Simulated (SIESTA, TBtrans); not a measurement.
# Transport through 13 atomic layers of GaAs(001), As-terminated, between Ag(100) leads (relaxed at zero bias, lead layers held), part 2 of 3

Aim: how much does the transmission of 13 atomic layers of GaAs(001), As-terminated, between Ag(100) leads (relaxed at zero bias, lead layers held) hang on the level of theory, and what does each level cost? The current runs along the third cell vector; the first and last atoms are layers of the leads.

SIESTA 5.4.2 and TBtrans 5.4.2; PBE, numerical atomic orbitals (DZP), PseudoDojo norm-conserving files converted to PSML; other levels are named step by step (the session's first sound run).

So far. Step 2 (Relaxing the channel): The path lists 4 of the run's 5 geometries; the energy of the last one is missing from the table. From the first geometry to the last the energy changes by -0.156 eV. Step 3 (Bulk run of the lead): SIESTA lists orbital radii in bohr. The longest on the lead's atoms, 6.90 bohr, is 3.65 Å, so two such orbitals overlap up to 7.30 Å; the nearest atoms of layers two apart are 10.58 Å apart.

**4. Self-consistent junction, 0 V, case PBE, DZP, periodic**

This step: PBE, numerical atomic orbitals (DZP), PseudoDojo norm-conserving files converted to PSML; periodic run of the junction (SIESTA 5.4.2).

System of this step: 13 atomic layers of GaAs(001), As-terminated, between Ag(100) leads as built, then relaxed. The cell holds 39 atoms: 26 Ag, 7 As and 6 Ga. Its edges and angles: a = 4.150 Å, b = 4.150 Å, c = 45.346 Å, α = 90.0°, β = 90.0°, γ = 90.0°. Regions: left electrode layer, 8 atoms (8 Ag); scattering region, 23 atoms (10 Ag, 7 As and 6 Ga); right electrode layer, 8 atoms (8 Ag). The structure's axis is c.

The junction runs as a periodic cell, and its Hamiltonian is saved for the transmission.

File DEV.fdf:

```
SystemLabel DEV
NumberOfAtoms 39
NumberOfSpecies 3
%block ChemicalSpeciesLabel
  1 47 Ag
  2 33 As
  3 31 Ga
%endblock ChemicalSpeciesLabel
LatticeConstant 1.0 Ang
%block LatticeVectors
  4.150000 0.000000 0.000000
  0.000000 4.150000 0.000000
  0.000000 0.000000 45.345994
%endblock LatticeVectors
AtomicCoordinatesFormat Ang
%block AtomicCoordinatesAndAtomicSpecies
  0.000000 0.000000 1.037500 1
  2.075000 2.075000 1.037500 1
  2.075000 0.000000 3.112500 1
  0.000000 2.075000 3.112500 1
  0.000000 0.000000 5.187500 1
  2.075000 2.075000 5.187500 1
  2.075000 0.000000 7.262500 1
  0.000000 2.075000 7.262500 1
  0.000000 0.000000 9.317478 1
  2.075000 2.075000 9.309435 1
  2.075000 0.000000 11.266047 1
  0.000000 2.075000 11.503991 1
  0.000000 0.000000 13.205822 2
  2.075000 0.000000 14.637318 3
  2.075000 2.075000 16.025659 2
  0.000000 2.075000 17.417672 3
  -0.000000 -0.000000 18.817731 2
  2.075000 -0.000000 20.225284 3
  2.075000 2.075000 21.633194 2
  -0.000000 2.075000 23.042151 3
  0.000000 -0.000000 24.450400 2
  2.075000 0.000000 25.851957 3
  2.075000 2.075000 27.246304 2
  0.000000 2.075000 28.635817 3
  -0.000000 0.000000 30.071270 2
  2.075000 0.000000 31.769583 1
  0.000000 2.075000 32.007528 1
  -0.000000 0.000000 33.957280 1
  2.075000 2.075000 33.965730 1
  2.075000 0.000000 36.017574 1
  0.000000 2.075000 36.022816 1
  0.000000 0.000000 38.083494 1
  2.075000 2.075000 38.083494 1
  2.075000 0.000000 40.158494 1
  0.000000 2.075000 40.158494 1
  0.000000 0.000000 42.233494 1
  2.075000 2.075000 42.233494 1
  2.075000 0.000000 44.308494 1
  0.000000 2.075000 44.308494 1
%endblock AtomicCoordinatesAndAtomicSpecies
XC.Functional GGA
XC.Authors PBE
PAO.BasisSize DZP
PAO.EnergyShift 0.01 Ry
PAO.SplitNorm 0.15
Mesh.Cutoff 300 Ry
ElectronicTemperature 300 K
Spin non-polarized
MaxSCFIterations 200
SCF.MustConverge true
SCF.DM.Tolerance 0.0001
SCF.H.Tolerance 0.001 eV
SCF.Mixer.Method Pulay
SCF.Mixer.Weight 0.05
SCF.Mixer.History 10
WriteMullikenPop 1
%block kgrid.MonkhorstPack
  6 0 0 0.0
  0 6 0 0.0
  0 0 2 0.0
%endblock kgrid.MonkhorstPack
%block TS.Elecs
  Left
  Right
%endblock TS.Elecs
%block TS.Elec.Left
  HS ELEC.TSHS
  DM-init bulk
  chemical-potential Left
  semi-inf-direction -A3
  electrode-position 1
  bulk true
  Eta 0.0001 eV
  Out-of-core true
  tbt.Out-of-core false
%endblock TS.Elec.Left
%block TS.Elec.Right
  HS ELEC.TSHS
  DM-init bulk
  chemical-potential Right
  semi-inf-direction +A3
  electrode-position end -1
  bulk true
  Eta 0.0001 eV
  Out-of-core true
  tbt.Out-of-core false
%endblock TS.Elec.Right
%block TS.ChemPots
  Left
  Right
%endblock TS.ChemPots
%block TS.ChemPot.Left
  mu V/2
  contour.eq
    begin
      C-Left
      T-Left
    end
%endblock TS.ChemPot.Left
%block TS.Contour.C-Left
  part circle
  from -110.0 eV + V/2 to -10 kT + V/2
  points 40
  method g-legendre
%endblock TS.Contour.C-Left
%block TS.Contour.T-Left
  part tail
  from prev to inf
  points 10
  method g-fermi
%endblock TS.Contour.T-Left
%block TS.ChemPot.Right
  mu -V/2
  contour.eq
    begin
      C-Right
      T-Right
    end
%endblock TS.ChemPot.Right
%block TS.Contour.C-Right
  part circle
  from -110.0 eV - V/2 to -10 kT - V/2
  points 40
  method g-legendre
%endblock TS.Contour.C-Right
%block TS.Contour.T-Right
  part tail
  from prev to inf
  points 10
  method g-fermi
%endblock TS.Contour.T-Right
TS.Elecs.Neglect.Principal true
TS.Contours.Eq.Pole 2.5 eV
%block TS.Contours.nEq
  neq
%endblock TS.Contours.nEq
%block TS.Contour.nEq.neq
  part line
  from -|V|/2 - 5 kT to |V|/2 + 5 kT
  delta 0.02 eV
  method mid-rule
%endblock TS.Contour.nEq.neq
Diag.ParallelOverK true
SaveElectrostaticPotential true
DM.UseSaveDM true
SolutionMethod diagon
TS.HS.Save true
```

Run with:

```console
> OMP_NUM_THREADS=1 mpirun -n 4 siesta DEV.fdf > periodic.scf0.out
```

Log:

```text
[set-up: chosen lines alone; mixer, timer, moment and ruler lines and repeats of a warning are left out throughout]
                           *  WELCOME TO SIESTA  *
reinit: Reading from file DEV.fdf
reinit: System Label: DEV
Semicore shell(s) with  8 electrons included in the valence for Ag
Semicore shell(s) with 10 electrons included in the valence for As
Semicore shell(s) with 10 electrons included in the valence for Ga
# WARNING: This information might be incomplete!
siesta: System type = bulk
initatomlists: Number of atoms, orbitals, and projectors:     39   728   702
redata: Spin configuration                          = none
redata: Mesh Cutoff                                 =   300.0000 Ry
redata: Max. number of SCF Iter                     =      200
Total number of electrons:   677.000000
siesta: k-grid: Number of k-points = 46
Attempting to read DM from file... Failed...
InitMesh: MESH = 48 x 48 x 480 = 1105920
InitMesh: Mesh cutoff (required, used) =   300.000   309.675 Ry
[...]
iscf     Eharris(eV)        E_KS(eV)     FreeEng(eV)     dDmax    Ef(eV) dHmax(eV)
   scf:    1  -137162.904369  -140611.686371  -140611.733253  1.296080 -1.240806279.901235
   scf:    2    42708.553258   -86445.661180   -86445.695344 12.085435 -1.905414**********
   scf:    3  -138510.337216  -142120.669223  -142120.690412 12.298987 -1.955775 93.985903
   scf:    4  -142269.765017  -142251.294868  -142251.324472  0.136856 -1.913575 12.673245
   scf:    5  -142334.092627  -142298.470124  -142298.498203  0.351330 -2.278102 10.258248
   scf:    6  -142303.494845  -142302.281563  -142302.308529  0.044963 -2.307935  9.230643
   scf:    7  -142325.508833  -142315.256690  -142315.274321  0.164062 -2.432004  4.473332
   scf:    8  -142323.876989  -142322.221962  -142322.236501  0.234118 -2.655015  5.509266
   scf:    9  -142322.868913  -142322.576048  -142322.590977  0.006548 -2.677648  4.134026
   scf:   10  -142322.679938  -142322.947083  -142322.962359  0.032192 -2.736989  1.541765
   scf:   11  -142322.993719  -142323.015739  -142323.031043  0.011875 -2.768585  2.203884
   scf:   12  -142323.068487  -142323.059361  -142323.074678  0.008927 -2.769819  1.010429
   scf:   13  -142323.098115  -142323.082995  -142323.098291  0.012303 -2.783018  0.365663
   scf:   14  -142323.086832  -142323.084990  -142323.100308  0.001999 -2.785115  0.315859
   scf:   15  -142323.094502  -142323.091295  -142323.106675  0.011092 -2.793599  0.129275
   scf:   16  -142323.093308  -142323.092754  -142323.108108  0.004125 -2.802388  0.071681
   scf:   17  -142323.093032  -142323.092920  -142323.108267  0.001152 -2.803561  0.032882
   scf:   18  -142323.093134  -142323.093041  -142323.108376  0.001273 -2.804918  0.024965
   scf:   19  -142323.093127  -142323.093086  -142323.108413  0.000577 -2.805262  0.014043
   scf:   20  -142323.093151  -142323.093121  -142323.108441  0.000658 -2.805435  0.009355
   scf:   21  -142323.093155  -142323.093139  -142323.108455  0.000385 -2.805682  0.007155
   scf:   22  -142323.093158  -142323.093149  -142323.108463  0.000251 -2.805973  0.004716
   scf:   23  -142323.093165  -142323.093157  -142323.108469  0.000378 -2.806281  0.003799
   scf:   24  -142323.093169  -142323.093163  -142323.108472  0.000349 -2.806433  0.002703
   scf:   25  -142323.093165  -142323.093164  -142323.108473  0.000094 -2.806501  0.001968
   scf:   26  -142323.093165  -142323.093165  -142323.108473  0.000059 -2.806517  0.001576
   scf:   27  -142323.093166  -142323.093165  -142323.108473  0.000116 -2.806592  0.000591
   scf:   28  -142323.093166  -142323.093166  -142323.108474  0.000045 -2.806621  0.000426
SCF Convergence by DM+H criterion
max |DM_out - DM_in|         :     0.0000445486
max |H_out - H_in|      (eV) :     0.0004263638
SCF cycle converged after 28 iterations
[...]
siesta: E_KS(eV) =          -142323.0932
[...]
Max    0.178226    constrained
[...]
siesta: Final energy (eV):
siesta:  Band Struct. =  -20178.575759
siesta:       Kinetic =   62268.030102
siesta:       Hartree =  204911.967936
siesta:         Edftu =       0.000000
siesta:       Eso     =       0.000000
siesta:    Ext. field =       0.000000
siesta:         Exch. =  -23020.303347
siesta:         Corr. =   -1306.060021
siesta:     Bulk bias =       0.000000
siesta:   Exch.-corr. =  -24326.363368
siesta:  Ion-electron = -473299.892402
siesta:       Ion-ion =   88123.164567
siesta:       Ekinion =       0.000000
siesta: D3 dispersion =       0.000000
siesta:         Total = -142323.093166
siesta:         Fermi =      -2.806621
[...]
WARNING: BASIS_ENTHALPY and BASIS_HARRIS_ENTHALPY files are deprecated. They will be removed in future releases.
[...]
Job completed
Job completed
```

It took 9.3 min on 4 MPI ranks of Arm Neoverse V1, shared host; peak memory 1.7 GiB.

Numbers from this step:

```
free energy  : -142323.1085 eV
Fermi energy : -2.807 eV
orbitals     : 728
lead step    : -0.007673 eV
```

This run is periodic; the leads' self-energies come in only at the next step. Counted from each run's Fermi level, the end layer's on-site energies lie 0.0077 eV from those of the bulk electrode, a small step on average.

**5. T(E) at 0 V, case PBE, DZP, periodic**

This step: PBE, numerical atomic orbitals (DZP), PseudoDojo norm-conserving files converted to PSML; Hamiltonian of the periodic cell between leads' self-energies (TBtrans 5.4.2).

With the Hamiltonian fixed, the transmission follows on an energy grid along the real axis; no further self-consistency is needed.

File TBT.fdf:

```
TS.Voltage 0 eV
TBT.HS DEV.TSHS
%block TBT.k
  12 0 0 0.0
  0 12 0 0.0
  0 0 1 0.0
%endblock TBT.k
%block TBT.Contour.line
  from -1.02 eV to 1.02 eV
  delta 0.04 eV
  method mid-rule
%endblock TBT.Contour.line
TBT.T.Bulk true
TBT.DOS.Gf true
TBT.T.Eig 0
TBT.Elecs.Eta 0.0001 eV
%include DEV.fdf
```

Run with:

```console
> OMP_NUM_THREADS=1 mpirun -n 4 tbtrans TBT.fdf > periodic.tbt0.out
```

Log:

```text
[set-up: chosen lines alone; mixer, timer, moment and ruler lines and repeats of a warning are left out throughout]
                           *  WELCOME TO TBtrans  *
reinit: Reading from file TBT.fdf
reinit: System Label: DEV
tbt: Number of transport k-points = 74
tbt: Electronic temperature (reference)             =  300.0000 K
tbt: No applied bias
tbt:           >> Electrodes <<
tbt: >> Left
tbt:   Chemical shift                               =    0.000000 eV
tbt:   Electronic temperature                       =  300.000000 K
tbt:   Electrode self-energy imaginary Eta          =  0.1000E-03 eV
tbt: >> Right
tbt:   Chemical shift                               =    0.000000 eV
tbt:   Electronic temperature                       =  300.000000 K
tbt:   Electrode self-energy imaginary Eta          =  0.1000E-03 eV
ts:              >> TBtrans contour <<
 Left principal cell is perfect!
 Right principal cell is perfect!
Region (23): [A]-device
  [ 9 -- 31 ]
  [ 1 -- 8 ]
  [ 9 -- 14 ]
  [ 32 -- 39 ]
  [ 25 -- 31 ]
Region (4): [TRI] device region
tbt: [memory] sum of electrode and sparse: 15.284 MB
tbt: Estimated file size of DEV.TBT.nc: 10.534 MB
[...]
Currents (ensure entire Fermi function window):
Left -> Right, V [V] / I [A]:  0.00000     V /  0.00000     A
Left -> Right, V [V] / P [W]:  0.00000     V /  0.00000     W
```

It took 6.5 min on 4 MPI ranks; peak memory 0.25 GiB.

Numbers from this step:

```
transmission at the Fermi level : 0.04348
open channels of the lead       : 1.840
conductance                     : 0.02832 G₀
conductance per area            : 1.27e13 S/m²
```

One spin. Table of transmission by energy, zero at the Fermi level:

```
energy (eV)  transmission
     -1.000         0.173
     -0.920         0.114
     -0.880         0.125
     -0.840         0.139
     -0.800         0.120
     -0.720        0.0690
     -0.640        0.0472
     -0.600        0.0289
     -0.520        0.0233
     -0.440        0.0587
     -0.400        0.0762
     -0.360        0.0540
     -0.320        0.0300
     -0.240        0.0212
     -0.160        0.0194
     -0.120        0.0245
     -0.040        0.0222
      0.000        0.0435
      0.040        0.0200
      0.120        0.0205
      0.160        0.0221
      0.240        0.0237
      0.320        0.0268
      0.360        0.0300
      0.440        0.0353
      0.520        0.0430
      0.600        0.0524
      0.640        0.0575
      0.720        0.0688
      0.800        0.0828
      0.880         0.102
      0.920         0.115
      1.000         0.144
```

At the mean Fermi level; k in fractions of b1, b2. Transmission by k, the first 40 of 74 rows:

```
      k1       k2    weight         t
 -0.4167        0   0.01389    0.1068
 -0.3333        0   0.01389   0.06729
   -0.25        0   0.01389   0.05956
 -0.1667        0   0.01389   0.03392
-0.08333        0   0.01389   0.08346
       0        0  0.006944    0.9929
     0.5        0  0.006944    0.1011
 -0.4167  0.08333   0.01389  0.008672
 -0.3333  0.08333   0.01389  0.008046
   -0.25  0.08333   0.01389  0.007939
 -0.1667  0.08333   0.01389  0.004764
-0.08333  0.08333   0.01389    0.8452
       0  0.08333   0.01389   0.08423
 0.08333  0.08333   0.01389    0.8452
  0.1667  0.08333   0.01389  0.004764
    0.25  0.08333   0.01389  0.007939
  0.3333  0.08333   0.01389  0.008046
  0.4167  0.08333   0.01389  0.008672
     0.5  0.08333   0.01389  0.008109
 -0.4167   0.1667   0.01389   7.61e-5
 -0.3333   0.1667   0.01389   2.73e-4
   -0.25   0.1667   0.01389   6.44e-4
 -0.1667   0.1667   0.01389   6.06e-4
-0.08333   0.1667   0.01389  0.004698
       0   0.1667   0.01389   0.03382
 0.08333   0.1667   0.01389  0.004698
  0.1667   0.1667   0.01389   6.06e-4
    0.25   0.1667   0.01389   6.44e-4
  0.3333   0.1667   0.01389   2.73e-4
  0.4167   0.1667   0.01389   7.61e-5
     0.5   0.1667   0.01389   1.53e-5
 -0.4167     0.25   0.01389   8.39e-6
 -0.3333     0.25   0.01389   1.82e-5
   -0.25     0.25   0.01389   6.82e-6
 -0.1667     0.25   0.01389   6.48e-4
-0.08333     0.25   0.01389  0.007843
       0     0.25   0.01389   0.05796
 0.08333     0.25   0.01389  0.007843
  0.1667     0.25   0.01389   6.48e-4
    0.25     0.25   0.01389   6.82e-6
```

Mulliken DOS an atom, one spin over height of the atomic layer and energy from the Fermi level.

Ten even steps from '_' (0.009 states/eV) to '@' (0.329 states/eV), each cell a mean:
```
--::::::......______......::::::----
--::::::..______________..::::::----
--::::::..______________..::::::----
--::::....______________....::::----
--::::....______________....::::----
--::::....______________....::::----
--::::....______________....::::----
----==....______________....==--====
----==....______________....==::----
----==....______________....==::----
----**....______________....**------
----**..::______________::..**------
--==##....______________....##------
--==%%....______________....%%==----
--==##..::______________::..##==----
--==%%..::__..______..__::..%%======
----++....__..______..__::..++------
::--++..::__..______..__::..++----::
::--++..::__..__..__..__::..++--::::
::==%%::::..::..::..::..::::%%==--::
--==@@::--::::..::..::::--::@@==--::
----##::--::--..--..--::--::##------
```
Columns: height of the atomic layer (Å) from 9.31 to 36.0 (not evenly spaced); rows upwards: energy from the Fermi level (eV) from -1 to 1.

One spin. The open channels of the lead by energy, zero at the Fermi level:

energy (eV), open channels of the lead and a bar from the least value:
```
   -1.000       1.53 
   -0.960       1.56 ##
   -0.880       1.56 ##
   -0.840       1.62 ######
   -0.800       1.67 #########
   -0.720       1.67 #########
   -0.680       1.67 #########
   -0.640       1.67 #########
   -0.560       1.70 ###########
   -0.520       1.70 ###########
   -0.440       1.76 ###############
   -0.400       1.76 ###############
   -0.360       1.81 ###################
   -0.280       1.78 #################
   -0.240       1.78 #################
   -0.200       1.84 #####################
   -0.120       1.84 #####################
   -0.080       1.84 #####################
   -0.040       1.84 #####################
    0.000       1.84 #####################
    0.040       1.84 #####################
    0.080       1.84 #####################
    0.120       1.78 #################
    0.200       1.81 ###################
    0.240       1.87 ######################
    0.280       1.92 ##########################
    0.360       1.98 ##############################
    0.400       1.98 ##############################
    0.440       1.87 #######################
    0.520       1.92 ##########################
    0.560       1.92 ##########################
    0.640       1.92 ##########################
    0.680       1.92 ##########################
    0.720       1.92 ##########################
    0.800       1.98 ##############################
    0.840       1.98 ##############################
    0.880       1.98 ##############################
    0.960       1.92 ##########################
    1.000       1.92 ##########################
```

One spin; device region. Density of states, device against energy, zero at the Fermi level; read off at these points:

```
energy (eV)  density of states, device (states/eV)
     -1.000                                   2.75
     -0.960                                   2.69
     -0.920                                   3.14
     -0.880                                   2.96
     -0.840                                   2.89
     -0.800                                   2.66
     -0.720                                   2.10
     -0.680                                   1.99
     -0.640                                   1.96
     -0.560                                   1.96
     -0.520                                   2.02
     -0.440                                   2.54
     -0.400                                   2.83
     -0.360                                   2.44
     -0.280                                   2.25
     -0.240                                   2.09
     -0.200                                   2.35
     -0.120                                   2.18
     -0.080                                   1.89
     -0.040                                   1.75
      0.000                                   3.77
      0.040                                   1.75
      0.080                                   1.62
      0.120                                   1.71
      0.200                                   1.58
      0.240                                   1.84
      0.280                                   1.92
      0.360                                   2.06
      0.400                                   1.70
      0.440                                   1.57
      0.520                                   1.70
      0.560                                   1.71
      0.640                                   1.72
      0.680                                   1.73
      0.720                                   1.73
      0.800                                   1.75
      0.840                                   1.77
      0.880                                   1.78
      0.960                                   1.88
      1.000                                   1.93
```

The conductance is 0.0283 G0. That is a thermal mean; T at the Fermi level itself gives 0.0435 G0, and T(E) is not smooth near it. By hand: With G0 = 2e²/h = 77.48 µS, G = 0.0283 × 77.48 µS = 2.19 µS, a resistance of 456 kΩ a cell. Per area that is a resistance of 0.0785 Ω µm². The largest transmission lies at normal incidence, 0.99.

(Continued in part 3 of 3.)

[Logs are printed without paths, hosts, clocks, repeated set-up lines and the standing remarks that a program may print on its own settings, such as how far it seeks lower states.]

[Hosts, paths, dates, database ids (printed as entryN), source tags and the programs' standing remarks are cut or masked in the printed files.]

[The hand estimate by Mott's formula is printed only where it lies within 25 % of the full integral.]
